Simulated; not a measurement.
# Stack of H-SiSi-H chair under honeycomb SnS, shifted by two thirds of the diagonal in a perpendicular field, part 2 of 4

What dipole does a perpendicular field induce in the stack of H-SiSi-H chair under honeycomb SnS, shifted by two thirds of the diagonal, and does the gap follow? A positive field points along +c.

Plane-wave DFT, PBE-D4, built-in PAW (the session's first sound run).

So far. Step 2 (Relaxation): The lattice constant a goes from 3.707 to 3.814 Å.

## (3) Single point, field 0, start network

A sawtooth potential applies the field, turning back in the middle of the vacuum. With the dipole correction the typed value is the field outside the slab. The induced dipole is small, so the SCF threshold is tight.

The cell differs from the one that the last finished run ended in (c 46.390 → 26.074 Å).

File input.yaml:

```yaml
crystal:
  lattice:
    - [3.8138320451, 0.0, 0.0]
    - [-1.9069160226, 3.3028754368, 0.0]
    - [0.0, 0.0, 26.0744355413]
  atoms:
    - { symbol: H, position: [0.6666666667, 0.3333333333, 0.3451656695] }
    - { symbol: Si, position: [0.6666666667, 0.3333333333, 0.4027097775] }
    - { symbol: Si, position: [0.3333333333, 0.6666666667, 0.4314451197] }
    - { symbol: H, position: [0.3333333333, 0.6666666667, 0.4889667441] }
    - { symbol: S, position: [0.3333333333, 0.6666666667, 0.6000100839] }
    - { symbol: Sn, position: [0.0, 0.0, 0.6548343305] }
kpoints:
  mp_grid: { grid: [18, 18, 1] }
  band_path:
    path: [[0, 0, 0], [0.5, 0, 0], [0.33333333, 0.33333333, 0], [0, 0, 0]]
    npoints: 16
hamiltonian:
  xc: pbe
  dispersion: d4
scf:
  occupations: { method: fermi_dirac, width: 0.02585 }
  convergence: { dr2_threshold: 1.0e-10 }
efield:
  axis: 3
  dipole_correction: true
  ramp_position: 0.97
  ramp_width: 0.06
  amplitude: 0
output:
  dos: { projected: true, e_range: [-6, 5] }
  bader: true
  write_potential: true
  write_density: true
  volumetric_format: npy
  elf: true
```

On the command line:

```
> dft run input.yaml --threads 2 --pin off --max-ram 3072MiB --backend cpu --events-out ev --progress --plain --runs-dir out
```

Numbers of over 12 decimals in the logs are rounded to 6 here.

Log:

```text
[...]
Crystal: 6 atoms, lattice volume = 328.450 Å³
Basis set: ecut = 420 eV, 6411 PW (Γ)
Bands: 21, of which v1, the nominal top of the filled ones, is band 15 counted from 1 (14 counted from 0)
Symmetry: 6 space group operations
[...]
k-points: 37 of 324 (time reversal used)
[...]
SCF iter   1: F=—  HF=-8231.069949 eV  |F-HF|=—  |Δ(HF+E_count)|=         —  Δρ=1.67e-3  dr2=5.42e-2  ethr=1.77e-3  p=0.047 e·Å  D=2.56e-2 V/Å  ΔV_dip=-0.67 eV  dr2_dipole=1.73e-3  V_vac-E_F(+/−)=3.57/4.24 eV  ⟨swp⟩=8.5  Hψ=5068  notcnv=0  defer=3
efield: sawtooth ramp at fractional position 0.9700 (set: `efield.ramp_position`, or a place that a band, a saddle search or an elastic batch's reference lends), width 0.0600; the density the first Hamiltonian is built on has a dipole p = 0.047 e·Å; the dipole correction subtracts the counter field D = 2.56e-2 V/Å, which shifts the + side's vacuum level by -0.67 eV against the − side's; the planar-averaged density in the ramp window peaks in size at 7.9e-6 e/Å³
[...]
SCF iter   2: F=—  HF=-8231.068778 eV  |F-HF|=—  |Δ(HF+E_count)|=   1.17e-3  Δρ=2.21e-3  dr2=9.62e-2  ethr=1.81e-4  p=0.086 e·Å  D=4.75e-2 V/Å  ΔV_dip=-1.24 eV  dr2_dipole=4.95e-4  V_vac-E_F(+/−)=3.62/4.85 eV  ⟨swp⟩=4.1  Hψ=2008  notcnv=0  defer=57
[...]
SCF iter  11: F=-8231.054468 eV  HF=-8231.054468 eV  |F-HF|=1.46e-11  |Δ(HF+E_count)|=  2.24e-10  Δρ=4.01e-8  dr2=8.19e-12  ethr=1.00e-12  p=0.087 e·Å  D=4.78e-2 V/Å  ΔV_dip=-1.25 eV  dr2_dipole=4.38e-13  V_vac-E_F(+/−)=3.47/4.72 eV  ⟨swp⟩=11.2  Hψ=2710  notcnv=0
SCF 1 converged in 11 iterations: F = -8231.054468 eV  dr2 = 8.19e-12
[...]
NSCF: frozen V_eff on 49 k-points
efield: sawtooth ramp at fractional position 0.9700 (kept from the solve that this one continues, or follows in the run), width 0.0600; the density the first Hamiltonian is built on has a dipole p = 0.087 e·Å; the dipole correction subtracts the counter field D = 4.78e-2 V/Å, which shifts the + side's vacuum level by -1.25 eV against the − side's; the planar-averaged density in the ramp window peaks in size at 5.8e-7 e/Å³
[...]
SCF converged after 11 iterations
Free energy (F): -8231.054468 eV
[...]
Internal energy: -8231.054468 eV  (E = F + TS)
E sigma→0 (E₀):  -8231.054468 eV
Entropy (-TS):   -0.000000 eV (-0.000 meV/atom)
Fermi energy:    -0.836408 eV
Dipole field:    D = 0.047775 V/Å  (p = 0.086717 e·Å, saw-weighted, corrected)
Work function:   Φ+ = 3.4718 eV   Φ− = 4.7174 eV
Levels:          The Fermi level and band energies are counted from a zero that moves with the ramp; work functions are not
[...]
--- Band table (eV; the first three rows and the last of 37) ---
  k-point 0: bands = [... 11 lower, -3.4630, -2.8627, -1.1241, -1.1241, -0.3100, 1.3537, 2.3569, 2.3569, ... 2 higher]
  k-point 1: bands = [... 11 lower, -3.5003, -2.8404, -1.4404, -1.2001, -0.1550, 1.5760, 2.1914, 2.3881, ... 2 higher]
  k-point 2: bands = [... 11 lower, -3.6041, -2.8012, -2.1237, -1.3968, 0.1736, 1.8168, 1.8460, 2.4653, ... 2 higher]
  k-point 36: bands = [... 11 lower, -4.6761, -4.2872, -4.1439, -3.2240, -0.2549, 1.3750, 2.5552, 2.7822, ... 2 higher]
--- Bader charges: 6 sites ---
  site symbol  charge [e]  shift [e]
     0      H     -0.6273     0.0035
     1     Si      0.6247     0.0031
     2     Si      0.6266     0.0044
     3      H     -0.6255     0.0040
     4      S     -0.8193     0.0011
     5     Sn      0.8208     0.0011
  estimated error of the sums over rays = 1.6e-4 e
```

Run time: 65 s. Hardware: 2 threads of Arm Neoverse V1, shared host; peak memory 0.7 GiB; 2.1 min of CPU time.

Reading the cycles: dr2 is the Hartree energy of the density residual (eV), the measure of convergence; HF is the Harris–Foulkes estimate of the energy, which meets the free energy F at convergence.

Numbers from this step:

```yaml
dipole_along_the_normal: 0.08672 e·Å
gap_along_the_path: 0.6153 eV
smallest_direct_gap_along_the_path: 0.8142 eV
step_between_the_vacuum_levels: -1.246 eV
ionisation_energy_upper_face: 3.759 eV
electron_affinity_upper_face: 3.144 eV
ionisation_energy_lower_face: 5.005 eV
gap_the_smaller_of_path_and_mesh: 0.6153 eV
```

Running mean over a fixed 2.8 Å (it still follows the layers) of the planar mean; the ramp of the sawtooth is left out. Electron's electrostatic potential energy less the Fermi level against z:

```
z (Å)  electron's electrostatic potential energy less the Fermi level (eV)
  3.5                                                                 4.72
  4.0                                                                 4.72
  4.5                                                                 4.72
  5.0                                                                 4.72
  5.5                                                                 4.72
  6.0                                                                 4.72
  6.5                                                                 4.71
  7.0                                                                 4.67
  7.5                                                                 4.46
  8.0                                                                 4.02
  8.5                                                                 3.34
  9.0                                                                 1.52
  9.5                                                                -1.26
 10.0                                                                -3.97
 10.5                                                                -5.42
 11.0                                                                -5.65
 11.5                                                                -4.90
 12.0                                                                -2.73
 12.5                                                                0.145
 13.0                                                                 2.46
 13.5                                                                 3.32
 14.0                                                                 2.58
 14.5                                                                 1.09
 15.0                                                               -0.849
 15.5                                                                -2.51
 16.0                                                                -3.69
 16.5                                                                -4.50
 17.0                                                                -3.71
 17.5                                                                -2.11
 18.0                                                               -0.442
 18.5                                                                0.772
 19.0                                                                 1.98
 19.5                                                                 3.00
 20.0                                                                 3.34
 20.5                                                                 3.43
 21.0                                                                 3.46
 21.5                                                                 3.47
 22.0                                                                 3.47
 22.5                                                                 3.47
 23.0                                                                 3.47
```

The density of states has structure finer than the step of the table below, so its rows give means over 0.2 eV, whole bins alone (the curve runs from -6 to 2.3 eV). Peaks (eV: height): -4.62: 7.75, -3.85: 16.2, -3.79: 8.91, -3.19: 10.1, -3.11: 9.87, -2.39: 6.64, 2.22: 8.69.

The density of states by energy, zero at the Fermi level of the run, which the smearing sets inside the gap; means over each step:

```
energy (eV)  density of states (states/eV a cell)
       -5.4                                     0
       -5.2                                 0.359
       -5.0                                 0.641
       -4.8                                 0.950
       -4.6                                  4.01
       -4.4                                  1.48
       -4.2                                  3.23
       -4.0                                  2.85
       -3.8                                  6.64
       -3.6                                  3.22
       -3.4                                  3.61
       -3.2                                  7.40
       -3.0                                  3.78
       -2.8                                  1.86
       -2.6                                  1.27
       -2.4                                  3.97
       -2.2                                  3.18
       -2.0                                  4.40
       -1.8                                  2.08
       -1.6                                  1.02
       -1.4                                 0.791
       -1.2                                 0.644
       -1.0                                 0.563
       -0.8                                 0.483
       -0.6                                 0.432
       -0.4                                 0.330
       -0.2                               0.00683
        0.0                                     0
        0.2                                     0
        0.4                                  1.45
        0.6                                  2.48
        0.8                                  2.44
        1.0                                  1.78
        1.2                                  1.67
        1.4                                 0.176
        1.6                                     0
        1.8                                0.0625
        2.0                                 0.844
        2.2                                  3.23
```

Projected DOS per atom over height of the atomic layer and energy from the Fermi level. Layers: H Si Si H S Sn from below.

Ten even steps from '_' (0.00 states/eV) to '@' (1.81 states/eV), each cell a mean:
```
__::::__::++
____________
__________..
________::**
________==%%
________....
____________
____________
__....______
__....______
__::::______
__----__%%**
__::::__++**
__::::__--__
++####++++..
..----__##..
..++==..##::
________##::
________@@++
________....
____________
____________
```
Columns: height of the atomic layer (Å) from 9 to 17.1 (not evenly spaced); rows upwards: energy from the Fermi level (eV) from -5.96 to 2.32.

The electronic bands at the labelled points (eV, zero at the Fermi level of the run, which the smearing sets inside the gap):

```
  point  band 12  band 13  band 14  band 15  band 16  band 17  band 18  band 19
      Γ    -2.63    -2.03    -0.29    -0.29     0.53     2.19     3.19     3.19
halfway    -3.18    -2.98    -1.91    -1.21     0.87     2.26     2.47     3.45
      M    -3.62    -3.22    -2.51    -1.79     0.33     1.86     2.18     3.10
halfway    -3.85    -3.22    -2.85    -2.42     0.68     2.52     2.78     3.32
      K    -3.84    -3.45    -3.31    -2.39     0.58     2.21     3.39     3.62
halfway    -3.29    -3.13    -2.00    -1.87     1.21     2.65     2.75     3.55
      Γ    -2.63    -2.03    -0.29    -0.29     0.53     2.19     3.19     3.19
```

Valence density in the ca plane at fractional y = 0.667, with atoms of Si and H and S within 0.2 Å of it. It is the smooth field of the valence electrons, not physical close to the nuclei.

Ten steps, logarithmic in the rise over the least value, from '0' (0.0 e/Å³) to '9' (1.5 e/Å³), each cell a mean:
```
00000000000000000012334566543211000123455666
00000000000000000012344556543210000122345666
00000000000000000012334566653211001134455565
00000000000000000001234567665432112346666555
00000000000000000000123567766654323578887654
00000000000000000000123566567887433689898753
00000000000000000000123565458998534689688753
00000000000000000000123566667886433689898753
00000000000000000001123567766554322468887654
00000000000000000001234566654432111345666555
```
Columns run along c (16.0 Å, from fractional 0.07 to 0.68 of the cell), rows up along a (3.8 Å). Atoms in or near the plane, at fractional coordinates: Si at (0.43, 0.33), H at (0.49, 0.33), S at (0.60, 0.33).

Electrostatic potential energy in the ca plane at fractional y = 0.667, with atoms of Si and H and S within 0.2 Å of it. With pseudopotentials it is smooth inside the atoms' cores, unlike the true potential.

Values in eV, 6 rows by 16 columns, each cell a mean:
```
  4   4   3   1  -3   1   3   4   3   1  -6  -6   1   3   3   3
  4   4   3   1  -3   0   3   4   3   1  -5  -5   1   3   3   3
  4   4   3   2  -7 -13   1   3   1 -14  -4   0   2   3   3   3
  4   4   3   2 -23 -36 -19   0  -5 -36 -16   1   2   3   3   3
  4   4   3   2 -19 -32 -11   1  -3 -34 -13   1   2   3   3   3
  4   4   3   2  -4  -6   2   3   2  -6  -3  -2   2   3   3   3
```
Columns run along c (16.0 Å, from fractional 0.24 to 0.85 of the cell; values clipped at the 3rd and 97th percentile), rows up along a (3.8 Å). Atoms in or near the plane, at fractional coordinates: Si at (0.43, 0.33), H at (0.49, 0.33), S at (0.60, 0.33).

ELF in the ca plane at fractional y = 0.667, with atoms of Si and H and S within 0.2 Å of it. It is the smooth field of the valence electrons, not physical close to the nuclei.

Ten even steps from '0' (0.00 × 1e-1) to '9' (9.97 × 1e-1), each cell a mean:
```
00002466433567631000000012222234566421000000
00013677533456531000000000111234577531000000
00001455433577641000000123332234566421000000
00000122113688753454101467775323443210000000
00000000013687646898303788887521110000000000
00000000013553249999504896367631000000000000
00000000002432349999604884037631000000000000
00000000013554248999504897467631000000000000
00000000013688656898202788887422211000000000
00000122113688753343001466764323444210000000
```
Columns run along c (16.0 Å, from fractional 0.24 to 0.85 of the cell), rows up along a (3.8 Å). Atoms in or near the plane, at fractional coordinates: Si at (0.43, 0.33), H at (0.49, 0.33), S at (0.60, 0.33).

The gap is 0.62 eV, with the valence edge 3.76 eV and the conduction edge 3.14 eV under the upper vacuum level.

## (4) Atoms held, field 0.05 V/Å

input.yaml, as its differences from that of step 3:

```diff
@@ -28,6 +28,4 @@
   ramp_width: 0.06
-  amplitude: 0
+  amplitude: 0.05
 output:
-  dos: { projected: true, e_range: [-6, 5] }
-  bader: true
   write_potential: true
@@ -35,2 +33 @@
   volumetric_format: npy
-  elf: true
```

Log:

```text
[...]
Crystal: 6 atoms, lattice volume = 328.450 Å³
Basis set: ecut = 420 eV, 6411 PW (Γ)
Bands: 21, of which v1, the nominal top of the filled ones, is band 15 counted from 1 (14 counted from 0)
Symmetry: 6 space group operations
[...]
k-points: 37 of 324 (time reversal used)
[...]
k-point 0: bands = [... 11 lower, -3.3917, -2.7997, -1.1433, -1.1433, -0.2297, 1.3346, 2.4301, 2.4301, ... 2 higher]
  k-point 1: bands = [... 11 lower, -3.4289, -2.7760, -1.4595, -1.2192, -0.0745, 1.5569, 2.2648, 2.4614, ... 2 higher]
  k-point 2: bands = [... 11 lower, -3.5327, -2.7354, -2.1425, -1.4159, 0.2549, 1.8142, 1.9032, 2.5387, ... 2 higher]
  k-point 36: bands = [... 11 lower, -4.6952, -4.3148, -4.1356, -3.1487, -0.1797, 1.4508, 2.5793, 2.8186, ... 2 higher]
[key lines of the parts left out:]
SCF converged after 14 iterations
Free energy (F): -8231.059480 eV
Fermi energy:    -0.809033 eV
Dipole field:    D = 0.062658 V/Å  (p = 0.113733 e·Å, saw-weighted, corrected)
```

It took 29 s on 2 threads; peak memory 0.67 GiB.

The dipole is 0.114 e·Å, 0.0270 e·Å from its value without field, and the gap 0.708 eV.

## (5) Single point, field -0.05 V/Å

input.yaml, as its differences from that of step 4:

```diff
@@ -28,3 +28,3 @@
   ramp_width: 0.06
-  amplitude: 0.05
+  amplitude: -0.05
 output:
```

Log:

```text
[...]
Crystal: 6 atoms, lattice volume = 328.450 Å³
Basis set: ecut = 420 eV, 6411 PW (Γ)
Bands: 21, of which v1, the nominal top of the filled ones, is band 15 counted from 1 (14 counted from 0)
Symmetry: 6 space group operations
[...]
k-points: 37 of 324 (time reversal used)
[...]
k-point 0: bands = [... 11 lower, -3.5345, -2.9246, -1.1054, -1.1054, -0.3907, 1.3724, 2.1545, 2.2835, ... 2 higher]
  k-point 1: bands = [... 11 lower, -3.5718, -2.9037, -1.4217, -1.1813, -0.2361, 1.5947, 2.1157, 2.2065, ... 2 higher]
  k-point 2: bands = [... 11 lower, -3.6756, -2.8662, -2.1052, -1.3781, 0.0916, 1.7501, 1.8565, 2.3522, ... 2 higher]
  k-point 36: bands = [... 11 lower, -4.6573, -4.2599, -4.1495, -3.2994, -0.3303, 1.2987, 2.5107, 2.7653, ... 2 higher]
[key lines of the parts left out:]
SCF converged after 14 iterations
Free energy (F): -8231.050809 eV
Fermi energy:    -0.864080 eV
Dipole field:    D = 0.032867 V/Å  (p = 0.059658 e·Å, saw-weighted, corrected)
```

Elapsed: 28 s, on 2 threads; peak memory 0.68 GiB; 56 s of CPU time.

The dipole is 0.0597 e·Å, -0.0271 e·Å from its value without field, and the gap 0.523 eV.

## (6) Atoms held, field 0.1 V/Å

input.yaml, as its differences from that of step 5:

```diff
@@ -26,5 +26,5 @@
   dipole_correction: true
-  ramp_position: 0.97
-  ramp_width: 0.06
-  amplitude: -0.05
+  ramp_position: 0.9651
+  ramp_width: 0.1112
+  amplitude: 0.1
 output:
```

Log:

```text
[...]
Crystal: 6 atoms, lattice volume = 328.450 Å³
Basis set: ecut = 420 eV, 6411 PW (Γ)
Bands: 21, of which v1, the nominal top of the filled ones, is band 15 counted from 1 (14 counted from 0)
Symmetry: 6 space group operations
[...]
k-points: 37 of 324 (time reversal used)
[...]
k-point 0: bands = [... 11 lower, -3.3327, -2.7479, -1.1749, -1.1749, -0.1620, 1.3030, 2.4910, 2.4910, ... 2 higher]
  k-point 1: bands = [... 11 lower, -3.3700, -2.7230, -1.4911, -1.2508, -0.0065, 1.5252, 2.3254, 2.5223, ... 2 higher]
  k-point 2: bands = [... 11 lower, -3.4737, -2.6812, -2.1737, -1.4476, 0.3236, 1.7833, 1.9633, 2.5999, ... 2 higher]
  k-point 36: bands = [... 11 lower, -4.7268, -4.3549, -4.1364, -3.0857, -0.1169, 1.5141, 2.5731, 2.8601, ... 2 higher]
[key lines of the parts left out:]
SCF converged after 14 iterations
Free energy (F): -8231.065841 eV
Fermi energy:    -0.794099 eV
Dipole field:    D = 0.077522 V/Å  (p = 0.140713 e·Å, saw-weighted, corrected)
```

The job ended after 28 s (2 threads; peak memory 0.69 GiB; 56 s of CPU time).

The dipole is 0.141 e·Å, 0.0540 e·Å from its value without field, and the gap 0.801 eV.

## (7) Single point, field 0.2 V/Å

input.yaml, as its differences from that of step 6:

```diff
@@ -28,3 +28,3 @@
   ramp_width: 0.1112
-  amplitude: 0.1
+  amplitude: 0.2
 output:
```

Log:

```text
[...]
Crystal: 6 atoms, lattice volume = 328.450 Å³
Basis set: ecut = 420 eV, 6411 PW (Γ)
Bands: 21, of which v1, the nominal top of the filled ones, is band 15 counted from 1 (14 counted from 0)
Symmetry: 6 space group operations
[...]
k-points: 37 of 324 (time reversal used)
[...]
k-point 0: bands = [... 11 lower, -3.2292, -2.6561, -1.2527, -1.2527, -0.0416, 1.2250, 2.5443, 2.5982, ... 2 higher]
  k-point 1: bands = [... 11 lower, -3.2665, -2.6288, -1.5690, -1.3287, 0.1143, 1.4470, 2.4303, 2.5416, ... 2 higher]
  k-point 2: bands = [... 11 lower, -3.3702, -2.5856, -2.2499, -1.5254, 0.4457, 1.7048, 2.0693, 2.5495, ... 2 higher]
  k-point 36: bands = [... 11 lower, -4.7706, -4.4497, -4.1397, -2.9741, -0.0057, 1.6253, 2.5186, 2.9553, ... 2 higher]
[key lines of the parts left out:]
SCF converged after 14 iterations
Free energy (F): -8231.082607 eV
Fermi energy:    -0.778798 eV
Dipole field:    D = 0.107213 V/Å  (p = 0.194605 e·Å, saw-weighted, corrected)
```

It took 28 s on 2 threads; peak memory 0.68 GiB; 56 s of CPU time.

The dipole is 0.195 e·Å, 0.108 e·Å from its value without field, and the gap 0.987 eV.

[end of part 2 of 4]

[Logs are printed without paths, hosts, clocks, repeated set-up lines and the standing remarks that a program may print on its own settings, such as how far it seeks lower states.]

[Hosts, paths, dates, database ids (printed as entryN), source tags and the programs' standing remarks are cut or masked in the printed files.]

[Maps of the electrostatic potential energy from the program leave out the sawtooth potential of an applied field or a dipole correction, so their vacuum need not be flat; planar profiles and work functions include it.]

[The density of states shown here was stored with 400 of the rows of the run's finer table, so its peaks can read low, often by over a quarter, or be missed, and its means over a window can be off by a tenth or more.]
